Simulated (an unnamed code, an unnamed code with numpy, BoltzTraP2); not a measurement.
# Carriers in NaCuBr2 (invented, alpha-NaFeO2 type), part 3 of 4

Wanted: the gap, valleys, effective masses and constant-relaxation-time transport of NaCuBr2 (invented, alpha-NaFeO2 type).

unnamed code; DFT PBEsol, scalar-relativistic, plane waves, PAW.

So far, gap on the ground-state mesh (eV): step 2 (a first look on a coarse mesh) 1.03; step 3 (relaxing cell and atoms) 1.20; step 4 (relaxing cell and atoms, k-mesh 9×9×9, smearing width 0.02 eV) 1.21.

### Step 8. Boltzmann transport at constant relaxation time

The bands are interpolated by star functions and summed on a fine mesh. With rigid bands and one relaxation time τ, the Seebeck coefficient is free of τ and the conductivities scale with it.

This step: DFT PBEsol, scalar-relativistic, plane waves, PAW (unnamed code with numpy post-processing).

This step gave:

* hole density-of-states mass at 300 K: 7.02 m_e, all valleys
* electron density-of-states mass at 300 K: 0.245 m_e, all valleys; rough where light
* gap used: 1.204 eV

Rigid bands, constant relaxation time; rows that the mesh does not resolve are left out; y agrees with x. Transport, by row, the first 40 of 47 rows:

```
T (K)  doping (cm^-3, + holes)  mu - E_VBM (eV)  S x (uV/K)  S z (uV/K)  sigma/tau x (1/(Ω m s))  sigma/tau z (1/(Ω m s))  kappa_e/tau x (W/(m K s))  kappa_e/tau z (W/(m K s))  S² sigma/tau x (W/(m K² s))  S² sigma/tau z (W/(m K² s))  R_H, B along z (cm³/C)  Lorenz number (1e-8 V²/K²)  conductivity mass (m_e)  minority/majority carriers  mean S with tau ~ 1/DOS (uV/K)
  300                 -1.00e21            2.268       -18.9       -17.8                  6.80e19                  6.15e19                    5.13e14                    4.63e14                      2.43e10                      1.95e10                -0.00619                        2.51                    0.428                    3.80e-39                            31.7
  300                 -3.00e20            1.783       -18.2       -17.9                  2.65e19                  2.48e19                    1.93e14                    1.81e14                       8.74e9                       7.95e9                 -0.0208                        2.43                    0.326                    1.70e-30                              -7
  300                 -1.00e20            1.502       -35.6       -35.4                  1.01e19                  9.63e18                    7.23e13                    6.88e13                      1.28e10                      1.21e10                 -0.0624                        2.38                    0.283                    2.70e-25                           -18.9
  300                 -3.00e19             1.34       -74.7       -74.3                  3.27e18                  3.14e18                    2.20e13                    2.10e13                      1.82e10                      1.73e10                  -0.208                        2.24                    0.262                    4.80e-22                           -47.9
  300                 -1.00e19            1.263      -135.8      -135.4                  1.12e18                  1.08e18                    6.90e12                    6.63e12                      2.07e10                      1.98e10                  -0.624                        2.05                    0.254                    2.90e-20                             -99
  300                 -3.00e18            1.212      -223.9      -223.5                  3.41e17                  3.29e17                    1.96e12                    1.89e12                      1.71e10                      1.64e10                   -2.08                        1.92                    0.251                    6.70e-19                          -180.5
  300                 -1.00e18            1.178      -313.7      -313.2                  1.14e17                  1.10e17                    6.40e11                    6.16e11                      1.12e10                      1.08e10                   -6.24                        1.87                     0.25                    7.50e-18                          -267.4
  300                 -1.00e17            1.116      -509.8      -509.3                  1.14e16                  1.10e16                    6.33e10                    6.09e10                       2.97e9                       2.86e9                   -62.4                        1.85                     0.25                    8.40e-16                          -461.9
  300                  1.00e17           0.2184       976.4        1006                  1.14e15                  2.28e14                     7.14e9                     2.10e9                       1.09e9                       2.31e8                     100                        2.18                     3.37                    8.40e-16                           869.7
  300                  1.00e18           0.1589       778.1       807.3                  1.14e16                  2.28e15                    7.14e10                    2.10e10                       6.91e9                       1.49e9                      10                        2.18                     3.37                    8.40e-18                           671.3
  300                  3.00e18           0.1304       683.5       712.8                  3.42e16                  6.85e15                    2.14e11                    6.30e10                      1.60e10                       3.48e9                    3.33                        2.17                     3.37                    9.40e-19                           576.7
  300                  1.00e19           0.0992       579.9       609.4                  1.14e17                  2.28e16                    7.13e11                    2.10e11                      3.84e10                       8.48e9                   0.999                        2.17                     3.37                    8.40e-20                           473.2
  300                  3.00e19           0.0705         486         516                  3.42e17                  6.84e16                    2.13e12                    6.27e11                      8.07e10                      1.82e10                   0.332                        2.17                     3.37                    9.20e-21                           379.3
  300                  1.00e20           0.0385       384.5       416.3                  1.13e18                  2.27e17                    7.04e12                    2.06e12                      1.68e11                      3.93e10                  0.0983                        2.16                     3.39                    8.00e-22                           278.3
  300                  3.00e20           0.0075       295.9       332.1                  3.36e18                  6.74e17                    2.05e13                    5.97e12                      2.94e11                      7.43e10                  0.0316                        2.12                     3.43                    8.10e-23                           190.9
  300                  1.00e21          -0.0309       208.2       253.9                  1.08e19                  2.24e18                    6.24e13                    1.76e13                      4.66e11                      1.45e11                 0.00843                           2                     3.56                    5.50e-24                           109.8
  600                 -1.00e21            2.251       -35.5       -32.9                  6.78e19                  6.12e19                    1.07e15                    9.53e14                      8.55e10                      6.60e10                -0.00621                        2.62                     0.43                    2.60e-19                            40.2
  600                 -3.00e20            1.778       -36.5       -35.7                  2.63e19                  2.47e19                    3.75e14                    3.51e14                      3.51e10                      3.14e10                 -0.0208                        2.38                    0.328                    8.20e-15                           -14.6
  600                 -1.00e20            1.494       -69.8       -69.2                  1.00e19                  9.50e18                    1.35e14                    1.28e14                      4.87e10                      4.55e10                 -0.0625                        2.25                    0.287                    5.90e-12                           -39.7
  600                 -3.00e19            1.323      -133.9      -133.2                  3.20e18                  3.06e18                    3.93e13                    3.75e13                      5.74e10                      5.44e10                  -0.208                        2.04                    0.268                    5.40e-10                           -94.1
  600                 -1.00e19             1.23      -212.9      -212.2                  1.09e18                  1.05e18                    1.26e13                    1.20e13                      4.95e10                      4.72e10                  -0.625                        1.92                    0.261                     9.80e-9                          -167.4
  600                 -3.00e18            1.154      -310.4      -309.8                  3.31e17                  3.17e17                    3.70e12                    3.53e12                      3.19e10                      3.05e10                   -2.08                        1.86                    0.259                     1.40e-7                          -262.1
  600                 -1.00e18            1.093      -403.3      -402.6                  1.10e17                  1.06e17                    1.22e12                    1.17e12                      1.80e10                      1.72e10                   -6.25                        1.84                    0.258                     1.40e-6                          -353.9
  600                 -1.00e17           0.9724      -600.8      -600.2                  1.11e16                  1.06e16                    1.22e11                    1.17e11                       3.99e9                       3.83e9                   -62.5                        1.84                    0.258                     1.40e-4                            -551
  600                  1.00e17           0.5147        1064        1100                  8.36e14                  2.39e14                    1.09e10                     7.49e9                       9.47e8                       2.89e8                      73                        2.56                     4.42                     1.40e-4                            86.4
  600                  1.00e18           0.3957       870.4       916.8                  8.34e15                  2.38e15                    5.34e10                    1.94e10                       6.32e9                       2.00e9                    7.49                         1.1                     4.43                     1.40e-6                           789.3
  600                  3.00e18           0.3389       775.7       822.2                  2.50e16                  7.13e15                    1.59e11                    5.67e10                      1.51e10                       4.82e9                     2.5                        1.09                     4.43                     1.60e-7                           703.8
  600                  1.00e19           0.2766         672       718.5                  8.34e16                  2.38e16                    5.28e11                    1.88e11                      3.77e10                      1.23e10                   0.748                        1.09                     4.44                     1.40e-8                           601.2
  600                  3.00e19           0.2197       577.4       623.9                  2.50e17                  7.13e16                    1.58e12                    5.64e11                      8.34e10                      2.78e10                   0.249                        1.09                     4.44                     1.60e-9                           506.9
  600                  1.00e20            0.157       473.9       520.3                  8.31e17                  2.38e17                    5.24e12                    1.87e12                      1.87e11                      6.44e10                  0.0743                        1.08                     4.45                    1.40e-10                             404
  600                  3.00e20           0.0992       379.9       426.2                  2.48e18                  7.14e17                    1.55e13                    5.55e12                      3.57e11                      1.30e11                  0.0244                        1.08                     4.48                    1.50e-11                           311.7
  600                  1.00e21           0.0333         278       323.7                  8.04e18                  2.39e18                    4.96e13                    1.79e13                      6.21e11                      2.50e11                 0.00694                        1.06                     4.58                    1.30e-12                           215.7
  900                 -3.00e20            1.769       -55.1       -53.8                  2.60e19                  2.44e19                    5.49e14                    5.11e14                      7.91e10                      7.06e10                 -0.0208                        2.34                    0.332                     1.90e-9                           -22.1
  900                 -1.00e20             1.48      -100.7       -99.8                  9.82e18                  9.31e18                    1.89e14                    1.78e14                      9.96e10                      9.27e10                 -0.0626                        2.13                    0.292                     2.30e-7                           -61.2
  900                 -3.00e19            1.295      -177.8      -176.9                  3.12e18                  2.98e18                    5.50e13                    5.21e13                      9.86e10                      9.32e10                  -0.209                        1.95                    0.275                     8.50e-6                          -131.3
  900                 -1.00e19             1.18      -263.1      -262.2                  1.06e18                  1.01e18                    1.79e13                    1.70e13                      7.34e10                      6.97e10                  -0.626                        1.87                     0.27                     1.10e-4                          -213.2
  900                 -3.00e18            1.076      -363.1      -362.3                  3.21e17                  3.07e17                    5.40e12                    5.08e12                      4.23e10                      4.03e10                   -2.08                        1.86                    0.268                      0.0014                          -311.8
  900                 -1.00e18           0.9882      -454.5      -454.5                  1.08e17                  1.04e17                    2.02e12                    1.78e12                      2.24e10                      2.14e10                   -6.17                        2.02                    0.267                       0.013                            -404
  900                 -1.00e17           0.8517      -562.1      -588.4                  1.95e16                  1.83e16                    1.60e12                    7.71e11                       6.15e9                       6.34e9                   -33.5                        7.71                        -                        0.44                          -553.5
  900                  1.00e17           0.7871      -469.8        -593                  9.40e15                  8.31e15                    2.80e12                    1.18e12                       2.08e9                       2.92e9                   -62.1                        27.8                        -                        0.44                          -624.4
```

Mean of the diagonal. Seebeck coefficient against p-type doping:

```
p-type doping (cm^-3)  300 K (μV/K)  600 K (μV/K)  900 K (μV/K)
               1.0e17           986          1076          -511
               1.0e18           788           886           475
               3.0e18           693           791           749
               1.0e19           590           688           706
               3.0e19           496           593           617
               1.0e20           395           489           514
               3.0e20           308           395           419
               1.0e21           224           293           315
```

The density of states has structure finer than the step of the table below, so its rows give means over 0.1 eV, whole bins alone (the curve runs from -1.5 to 2.7 eV). Peaks (eV: height): -1.04: 19.4, -0.88: 54.0, -0.14: 14.8.

The density of states by energy, zero at the valence-band maximum; means over each step:

| energy (eV) | density of states (states/eV/cell) |
| --- | --- |
| -1.3 | 0 |
| -1.2 | 0.00715 |
| -1.1 | 5.98 |
| -1.0 | 15.7 |
| -0.9 | 24.1 |
| -0.8 | 14.2 |
| -0.7 | 0.0384 |
| -0.6 | 0 |
| -0.5 | 0.974 |
| -0.4 | 6.20 |
| -0.3 | 10.5 |
| -0.2 | 12.9 |
| -0.1 | 8.73 |
| 0.0 | 0.693 |
| 0.1 | 0 |
| 0.2 | 0 |
| 0.3 | 0 |
| 0.4 | 0 |
| 0.5 | 0 |
| 0.6 | 0 |
| 0.7 | 0 |
| 0.8 | 0 |
| 0.9 | 0 |
| 1.0 | 0 |
| 1.1 | 0 |
| 1.2 | 0.00455 |
| 1.3 | 0.0230 |
| 1.4 | 0.0351 |
| 1.5 | 0.0460 |
| 1.6 | 0.0572 |
| 1.7 | 0.0677 |
| 1.8 | 0.0802 |
| 1.9 | 0.0919 |
| 2.0 | 0.105 |
| 2.1 | 0.118 |
| 2.2 | 0.171 |
| 2.3 | 0.346 |
| 2.4 | 0.469 |
| 2.5 | 0.584 |
| 2.6 | 0.707 |

The hot, lightly doped rows show conduction by both carriers. Its onset is set by the gap, which a semilocal level does not get right.

Settings: bands on 18×18×18 points, 3245 star functions (5 a point), sums on 120×120×120; no shift of the gap.

The thermal density-of-states mass of electrons, 0.24 mₑ, agrees with 0.24 mₑ from the curvature and the valley count.

Wall times in the study that this comes from, which may hold more runs than are used here (unnamed code, PBEsol, NaCuBr2, 4 atoms, cutoff 420 eV), all on 2 threads of Arm Neoverse V2, shared host:

| run | k-mesh | dense mesh | runs | wall time |
| --- | --- | --- | --- | --- |
| SCF | 6×6×6 | – | 1 | 2.1 s |
| cell relaxation | 6×6×6 | – | 1 | 11 s |
| cell relaxation | 9×9×9 | – | 2 | 15 to 22 s each |
| SCF, dense-mesh levels and bands, from a saved state | 9×9×9 | 18×18×18 | 1 | 29 s |
| SCF and states at listed k-points, from a saved state | 9×9×9 | – | 1 | 11 s |

(Continued in part 4 of 4.)

[Launcher and loader lines and one remark on files are left out of these logs.]

[Logs are printed without paths, hosts, clocks, repeated set-up lines and the standing remarks that a program may print on its own settings, such as how far it seeks lower states.]

[Hosts, paths, dates, database ids (printed as entryN), source tags and the programs' standing remarks are cut or masked in the printed files.]
